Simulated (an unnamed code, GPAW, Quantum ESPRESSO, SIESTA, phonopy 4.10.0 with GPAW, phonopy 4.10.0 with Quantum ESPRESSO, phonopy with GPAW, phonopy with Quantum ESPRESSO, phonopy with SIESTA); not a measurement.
**BeSi3 (Pm-3m): zone-centre modes from displaced atoms**

Wanted: relaxed cell and Γ modes of BeSi3 (Pm-3m), from more than one program.

Program: Quantum ESPRESSO 7.5. Level of theory: DFT LDA, scalar-relativistic, plane waves, PseudoDojo norm-conserving pseudopotentials (first level). Results are calculated unless marked as measured.

Most raw output is cut from this account.

The structure was built from a prototype and need not be the compound's stable phase.

### 1. The starting structure

The structure is cubic, space group Pm-3m (No. 221). Conventional cell: a = 3.706 Å, b = 3.706 Å, c = 3.706 Å, α = 90.00°, β = 90.00°, γ = 90.00°. Be has 12 Si at 2.62 Å nearest. Nearest to Si lie 4 Be at 2.62 Å and 8 Si at 2.62 Å. Farther neighbours are not listed.

### 2. A probe with smearing

A cheap run with smearing and empty bands tells whether the crystal has a gap, which sets the smearing width and the k meshes later on.

This step: DFT LDA, scalar-relativistic, plane waves, PAW; PAW set soft_1 (unnamed code).

File input.yaml:

```yaml
crystal:
  lattice:
    - [3.70551891, 0.0, 0.0]
    - [0.0, 3.70551891, 0.0]
    - [0.0, 0.0, 3.70551891]
  atoms:
    - { symbol: Be, position: [0.0, 0.0, 0.0] }
    - { symbol: Si, position: [0.0, 0.5, 0.5] }
    - { symbol: Si, position: [0.5, 0.0, 0.5] }
    - { symbol: Si, position: [0.5, 0.5, 0.0] }
kpoints:
  mp_grid: { grid: [6, 6, 6] }
hamiltonian:
  xc: lda
  pseudopotentials: { kind: paw, paw: { folder: soft_1 }, xc_functional: pbe }
scf:
  occupations: { method: gaussian, width: 0.1 }
output:
  forces: true
  stress: true
  eigenvalues: true
```

Started as:

```bash
$ dft run input.yaml --threads 4 --pin off --max-ram 9216MiB --backend cpu --events-out ev --progress --plain --runs-dir out
```

Elapsed: 0.39 s, on 4 threads of Arm Neoverse V1, shared host; peak memory 0.26 GiB; 1.1 s of CPU time.

Worked out from the results:

- pressure: -3.172 GPa
- volume per atom: 12.72 Å³
- gap on the k-mesh: 0 eV

No gap opens on this mesh, so smearing is kept; the start stands at -3.2 GPa.

### 3. The level's own cell, Quantum ESPRESSO LDA

A level has its own equilibrium cell, which is sought here; levels that aren't relaxed below take the first one's cell. Plane waves with PseudoDojo NC potentials: the basis doesn't move with the atoms and converges with the cutoff.

This step: DFT LDA, scalar-relativistic, plane waves, PseudoDojo norm-conserving pseudopotentials (Quantum ESPRESSO 7.5).

File relax.py:

```python
import os
import numpy as np
from ase.io import read, write
from ase.calculators.espresso import Espresso, EspressoProfile
from ase.constraints import FixSymmetry
from ase.optimize import BFGS
from ase.filters import FrechetCellFilter

def calculator(label):
    return Espresso(profile=EspressoProfile(command='mpirun -n 4 pw.x -nk 4', pseudo_dir=os.path.abspath('pseudo')), directory=label,
                    pseudopotentials={'Be': 'Be.upf', 'Si': 'Si.upf'}, kpts=(12, 12, 12),
                    input_data=dict(ecutwfc=92.0, ecutrho=368.0, occupations='smearing', smearing='fd', degauss=0.00735, conv_thr=1e-10,
                                    mixing_beta=0.7, electron_maxstep=200, tprnfor=True, tstress=True))

atoms = read('POSCAR')
atoms.set_constraint(FixSymmetry(atoms, symprec=1e-3))
atoms.calc = calculator('relax')
opt = BFGS(FrechetCellFilter(atoms), trajectory='relax.traj')
if not opt.run(fmax=0.002, steps=80):
    raise RuntimeError('relaxation not converged')
print('cell', atoms.cell.cellpar().round(4), 'volume per atom', round(atoms.get_volume() / len(atoms), 4))
```

File POSCAR:

```
Be Si
 1.0000000000000000
     3.7055189099999999    0.0000000000000000    0.0000000000000000
     0.0000000000000000    3.7055189099999999    0.0000000000000000
     0.0000000000000000    0.0000000000000000    3.7055189099999999
 Be  Si 
   1   3
Direct
  0.0000000000000000  0.0000000000000000  0.0000000000000000
  0.0000000000000000  0.5000000000000000  0.5000000000000000
  0.5000000000000000  0.0000000000000000  0.5000000000000000
  0.5000000000000000  0.5000000000000000  0.0000000000000000
```

Started as:

```bash
$ python relax.py
```

The steps of the relaxation:

| step | energy less that of the first step (eV) | volume (Å³) |
| --- | --- | --- |
| 1 | 0.0000 | 50.88 |
| 2 | -0.0029 | 50.74 |
| 3 | -0.0191 | 49.04 |
| 4 | -0.0191 | 49.11 |

```csv
"conventional cell, symmetrised",before,after,change
a (Å),3.706,3.662,-1.2 %
b (Å),3.706,3.662,-1.2 %
c (Å),3.706,3.662,-1.2 %
volume (Å³/atom),12.72,12.28,-3.5 %
```

Final coordinates:

```
Be Si
1.0
     3.66195    0.00000    0.00000
     0.00000    3.66195    0.00000
     0.00000    0.00000    3.66195
Be Si
1 3
Direct
  0.00000 0.00000 0.00000
  0.00000 0.50000 0.50000
  0.50000 0.00000 0.50000
  0.50000 0.50000 0.00000
```

Numbers from this step:

| Property | Result |
| --- | --- |
| volume per atom | 12.28 Å³ |

The cutoff is raised for this step, since the stress converges more slowly than the forces and a low one would shrink the cell.

### 4. Displaced cells, Quantum ESPRESSO LDA (own cell)

At the zone centre all cells move alike, so single atoms of the unit cell are moved, by 0.02 Å along the few directions that symmetry leaves unlike.

File forces.py:

```python
import os
import numpy as np
from ase.io import read, write
from ase.calculators.espresso import Espresso, EspressoProfile
from glob import glob

def calculator(label):
    return Espresso(profile=EspressoProfile(command='mpirun -n 4 pw.x -nk 4', pseudo_dir=os.path.abspath('pseudo')), directory=label,
                    pseudopotentials={'Be': 'Be.upf', 'Si': 'Si.upf'}, kpts=(12, 12, 12),
                    input_data=dict(ecutwfc=76.0, ecutrho=304.0, occupations='smearing', smearing='fd', degauss=0.00735, conv_thr=1e-10,
                                    mixing_beta=0.7, electron_maxstep=200, tprnfor=True, tstress=False))

forces = []
for name in sorted(glob('POSCAR-*')):
    atoms = read(name, format='vasp')
    atoms.calc = calculator(name.replace('POSCAR', 'disp'))
    forces.append(atoms.get_forces())
    print(name, 'energy', round(atoms.get_potential_energy(), 6), 'eV  largest force', round(float(abs(forces[-1]).max()), 5), 'eV/A', flush=True)
np.save('forces.npy', np.array(forces))
```

File POSCAR:

```
Be Si
 1.0000000000000000
     3.6619504000000016    0.0000000000000000    0.0000000000000000
     0.0000000000000000    3.6619504000000016    0.0000000000000000
     0.0000000000000000    0.0000000000000000    3.6619504000000016
 Be  Si 
   1   3
Direct
  0.0000000000000000  0.0000000000000000  0.0000000000000000
  0.0000000000000000  0.5000000000000000  0.5000000000000000
  0.5000000000000000  0.0000000000000000  0.5000000000000000
  0.5000000000000000  0.5000000000000000  0.0000000000000000
```

File displace.py:

```python
import phonopy
from phonopy.interface.calculator import read_crystal_structure, write_supercells_with_displacements

cell, info = read_crystal_structure('POSCAR', interface_mode='vasp')
ph = phonopy.Phonopy(cell, supercell_matrix=[1, 1, 1], primitive_matrix='P')
ph.generate_displacements(distance=0.02)
write_supercells_with_displacements('vasp', ph.supercell, ph.supercells_with_displacements)
ph.save('phonopy_disp.yaml')
print(len(ph.supercells_with_displacements), 'displaced supercells of', len(ph.supercell), 'atoms')
```

Started as:

```bash
$ python displace.py
$ python forces.py
```

The largest force components lie between 0.046 and 0.067 eV/Å.

### 5. Force constants by phonopy, Quantum ESPRESSO LDA (own cell)

Forces over shifts give the constants, symmetry fills in the rest, and the drift of the forces is removed so that the acoustic modes vanish at Γ.

File phonons.py:

```python
import numpy as np
import phonopy

ph = phonopy.load('phonopy_disp.yaml', produce_fc=False, is_nac=False)
f = np.load('forces.npy')
ph.forces = f - f.mean(axis=1, keepdims=True)
ph.produce_force_constants()
ph.symmetrize_force_constants()
ph.run_qpoints([[0, 0, 0]])
print('THz', np.round(ph.qpoints.frequencies[0], 3))
ph.set_irreps([0, 0, 0], degeneracy_tolerance=0.05)
ph.show_irreps()
```

Started as:

```bash
$ python phonons.py
```

Numbers from this step:

- highest optical zone-centre mode (no LO-TO term): 347.6 cm⁻¹
- lowest optical zone-centre mode: -108.4 cm⁻¹

No LO-TO term; unit eigenvectors of the mass-weighted matrix. The modes at Γ (shares of kinetic energy by element, %) (negative means imaginary):

| mode | frequency (cm⁻¹) | symmetry | Be % | Si % |
| --- | --- | --- | --- | --- |
| 1 | -108.4 | T1u | 71 | 29 |
| 2 | -108.4 | T1u | 71 | 29 |
| 3 | -108.4 | T1u | 71 | 29 |
| 4 | -55.4 | T2u | 0 | 100 |
| 5 | -55.4 | T2u | 0 | 100 |
| 6 | -55.4 | T2u | 0 | 100 |
| 7 | 0.0 | T1u | 10 | 90 |
| 8 | 0.0 | T1u | 10 | 90 |
| 9 | 0.0 | T1u | 10 | 90 |
| 10 | 347.6 | T1u | 20 | 80 |
| 11 | 347.6 | T1u | 20 | 80 |
| 12 | 347.6 | T1u | 20 | 80 |

Displacements in mode 1 (-108.4 cm⁻¹), the largest set to 1:
```
Be1  0.02  0.11  1.00
Si2 -0.01  0.00  0.02
Si3  0.00 -0.04  0.02
Si4  0.00  0.00 -0.36
```

Displacements in mode 10 (347.6 cm⁻¹), the largest set to 1:
```
Be1  1.00  0.00  0.00
Si2  0.81  0.00  0.00
Si3 -0.57  0.00  0.00
Si4 -0.57  0.00  0.00
```

The lowest optical mode at Γ is imaginary, 108i cm⁻¹.

### 6. Displaced cells, GPAW LDA

Plane waves don't move with the atoms and converge with the cutoff; the PAW setups add fixed atomic parts.

This step: DFT LDA, scalar-relativistic, plane waves, GPAW PAW setups (GPAW 26.7.0).

File forces.py:

```python
import os
import numpy as np
from ase.io import read, write
from gpaw import GPAW, PW, FermiDirac
from glob import glob
from ase.parallel import parprint, world

def calculator(label):
    return GPAW(mode=PW(650), xc='LDA', kpts={'size': (12, 12, 12), 'gamma': True}, occupations=FermiDirac(0.1),
                convergence={'forces': 1e-4, 'density': 1e-7}, maxiter=200, txt=label + '.txt')

forces = []
for name in sorted(glob('POSCAR-*')):
    atoms = read(name, format='vasp')
    atoms.calc = calculator(name.replace('POSCAR', 'disp'))
    forces.append(atoms.get_forces())
    parprint(name, 'energy', round(atoms.get_potential_energy(), 6), 'eV  largest force', round(float(abs(forces[-1]).max()), 5), 'eV/A', flush=True)
if world.rank == 0:
    np.save('forces.npy', np.array(forces))
```

POSCAR is that of step 4.

displace.py is that of step 4.

Started as:

```bash
$ python displace.py
$ mpirun -n 4 gpaw python forces.py
```

Worked out from the results:

```
net force left over, by displaced cell : 0, 0 eV/Å
```

The largest force components lie between 0.047 and 0.069 eV/Å.

### 7. Force constants by phonopy, GPAW LDA

phonons.py is that of step 5.

Started as:

```bash
$ python phonons.py
```

Numbers from this step:

```
highest optical zone-centre mode (no LO-TO term) : 353.2 cm⁻¹
lowest optical zone-centre mode                  : -101.0 cm⁻¹
```

No LO-TO term; unit eigenvectors of the mass-weighted matrix. Modes at Γ, with each element's share of the kinetic energy (negative means imaginary):

```
mode  frequency (cm⁻¹)  symmetry  Be %  Si %
   1            -101.0       T1u    70    30
   2            -101.0       T1u    70    30
   3            -101.0       T1u    70    30
   4             -51.6       T2u     0   100
   5             -51.6       T2u     0   100
   6             -51.6       T2u     0   100
   7               0.0       T1u    10    90
   8               0.0       T1u    10    90
   9               0.0       T1u    10    90
  10             353.2       T1u    20    80
  11             353.2       T1u    20    80
  12             353.2       T1u    20    80
```

The highest optical mode goes from 348 cm⁻¹ in the first level to 353 cm⁻¹ in the same cell.

### 8. The two compared: Quantum ESPRESSO LDA PseudoDojo 76 (own cell) and GPAW LDA 650

Both runs label their modes, so like is set beside like.

Worked out from the results:

```yaml
root_mean_square_difference: 5.79 cm⁻¹
largest_difference: 7.42 cm⁻¹
```

Optical modes, paired by symmetry label. Frequencies side by side, by row:

```csv
q (reciprocal lattice),mode,Quantum ESPRESSO LDA PseudoDojo 76 (own cell) (cm⁻¹),GPAW LDA 650 (cm⁻¹)
0 0 0,1,-108.4,-101
0 0 0,2,-108.4,-101
0 0 0,3,-108.4,-101
0 0 0,4,-55.37,-51.6
0 0 0,5,-55.37,-51.6
0 0 0,6,-55.37,-51.6
0 0 0,10,347.6,353.2
0 0 0,11,347.6,353.2
0 0 0,12,347.6,353.2
```

The largest difference on the solved modes is 7.4 cm⁻¹, 2.1 % of the first level's highest frequency, on a mode that goes from 108i to 101i cm⁻¹.

### 9. The level's own cell, SIESTA LDA DZP

A level has its own equilibrium cell, which is sought here; levels that aren't relaxed below take the first one's cell. Strictly confined atomic orbitals (DZP) keep the basis small; forces then carry an error of the basis and a ripple from the real-space grid.

This step: DFT LDA, numerical atomic orbitals (DZP), PseudoDojo norm-conserving pseudopotentials converted to PSML (SIESTA 5.4.2).

File relax.py:

```python
import os
import numpy as np
from ase.io import read, write
from ase.units import Rydberg
from ase.calculators.siesta import Siesta
from ase.calculators.siesta.parameters import Species
from ase.constraints import FixSymmetry
from ase.optimize import BFGS
from ase.filters import FrechetCellFilter

def calculator(label):
    return Siesta(label='siesta', directory=label, command='mpirun -n 4 siesta < PREFIX.fdf > PREFIX.out', xc='PW92', basis_set='DZP',
                  energy_shift=0.01 * Rydberg, mesh_cutoff=800 * Rydberg, spin='non-polarized', pseudo_path=os.path.abspath('pseudo'), symlink_pseudos=True,
                  species=[Species(symbol=e, basis_set='DZP', pseudopotential=e + '.psml') for e in ['Be', 'Si']],
                  fdf_arguments={'kgrid.MonkhorstPack': ['12 0 0 0.0', '0 12 0 0.0', '0 0 12 0.0'], 'SCF.DM.Tolerance': 1e-6, 'MaxSCFIterations': 200, 'SCF.MustConverge': True,
                                 'ElectronicTemperature': '0.1 eV', 'SCF.Mixer.Weight': 0.2, 'SCF.Mixer.History': 8, 'Diag.ParallelOverK': True, 'PAO.Polarization.NonPerturbative': True,
                                 'Grid.CellSampling': ['0.5 0.5 0.0', '0.5 0.0 0.5', '0.0 0.5 0.5']})

atoms = read('POSCAR')
atoms.set_constraint(FixSymmetry(atoms, symprec=1e-3))
atoms.calc = calculator('relax')
opt = BFGS(FrechetCellFilter(atoms), trajectory='relax.traj')
if not opt.run(fmax=0.002, steps=80):
    raise RuntimeError('relaxation not converged')
print('cell', atoms.cell.cellpar().round(4), 'volume per atom', round(atoms.get_volume() / len(atoms), 4))
```

POSCAR is that of step 6.

Started as:

```bash
$ python relax.py
```

Step by step:

| step | energy less that of the first step (eV) | volume (Å³) |
| --- | --- | --- |
| 1 | 0.0000 | 49.11 |
| 2 | -0.0012 | 49.20 |
| 3 | -0.0074 | 50.22 |

```csv
"conventional cell, symmetrised",before,after,change
a (Å),3.662,3.689,+0.7 %
b (Å),3.662,3.689,+0.7 %
c (Å),3.662,3.689,+0.7 %
volume (Å³/atom),12.28,12.55,+2.3 %
```

Final coordinates:

```
CELL_PARAMETERS angstrom
3.68938 0.00000 0.00000
0.00000 3.68938 0.00000
0.00000 0.00000 3.68938
ATOMIC_POSITIONS crystal
Be 0.00000 0.00000 0.00000
Si 0.00000 0.50000 0.50000
Si 0.50000 0.00000 0.50000
Si 0.50000 0.50000 0.00000
```

Numbers from this step:

- volume per atom: 12.55 Å³

Its volume is 2.3 % above that of the first level.

(Part 1 of 2 ends here.)

[Host names and launcher messages were left out of these logs when they were recorded.]

[Logs are printed without paths, hosts, clocks, repeated set-up lines and the standing remarks that a program may print on its own settings, such as how far it seeks lower states.]

[Hosts, paths, dates, database ids (printed as entryN), source tags and the programs' standing remarks are cut or masked in the printed files.]
